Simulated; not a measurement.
Computed results, one entry a study. Some values are withheld and marked by numbers in brackets.

## PbO (model cell, started as wurtzite): from the cell to its phonons

The structure is hexagonal, space group P6_3mc (No. 186). The conventional cell has a = 4.171 Å, b = 4.171 Å, c = 5.598 Å, α = 90.00°, β = 90.00°, γ = 120.00°. Nearest to Pb lie 4 O at 2.34 to 2.45 Å. Nearest to O lie 4 Pb at 2.34 to 2.45 Å. Farther neighbours and most contacts between anions are not listed.

```yaml
method: DFT PBEsol, scalar-relativistic, plane waves, PAW
program: unnamed code
settings_of_one_run: cutoff 420 eV, 9×9×4 k-mesh, 3×3×2 q-mesh, fixed occupations
cost: 4 runs, 19 min in all on 4 threads of Arm Neoverse V1, shared host (the runs of this entry)
notes: The structure was built from a prototype and need not be the compound’s stable phase. The program’s warnings: phonon interpolation lacks quadrupole term and vibrations at or below zero. The program warns that the interpolation holds no quadrupole term, so branches close to Γ can be off in this crystal. Spin-orbit coupling is left out, which can matter for the heavy elements here. The starting cell was built on a prototype and not taken from a measurement, so the phase need not exist. Averaged over orientations, the strongest Raman line at 532 nm and 300 K is at 208 cm⁻¹, among the modes without the field; their longitudinal partners can be Raman active too. The tensors are the static, non-resonant ones, while 532 nm light (2.33 eV) lies above the computed gap. With the field response the log warns that the k mesh is coarse for the force constants too, so the frequencies may not be converged. These are harmonic frequencies at zero temperature: anharmonic shifts, linewidths and thermal expansion are left out.
space_group_after_relaxation_within_0p01_a: P6_3mc
volume_per_atom: 21.1 Å³
gap_on_the_k_mesh: 1.80 eV
highest_optical_mode_at_the_zone_centre_no_lo_to_term: [1]
top_of_the_zone_centre_spectrum_with_the_field: 387 cm⁻¹
lowest_optical_zone_centre_mode: 55.4 cm⁻¹
mean_high_frequency_dielectric_constant: 7.50
mean_static_dielectric_constant: 15.7
largest_born_charge_third_of_the_trace: 2.58 e
lowest_mode_on_the_q_mesh_acoustic_modes_at_gamma_apart: -160 cm⁻¹
highest_frequency_on_the_path_or_at_a_solved_wavevector: 387 cm⁻¹
imaginary_modes_on_the_3x3x2_q_mesh: yes
```

Q: Give the missing entries.

[1] highest optical mode at the zone centre (no LO-TO term) (PbO (model cell, started as wurtzite)): 263 cm⁻¹. Without the field, the optical modes at Γ span 55 to 263 cm⁻¹.

[Logs are printed without paths, hosts, clocks, repeated set-up lines and the standing remarks that a program may print on its own settings, such as how far it seeks lower states.]

[Hosts, paths, dates, database ids (printed as entryN), source tags and the programs' standing remarks are cut or masked in the printed files.]
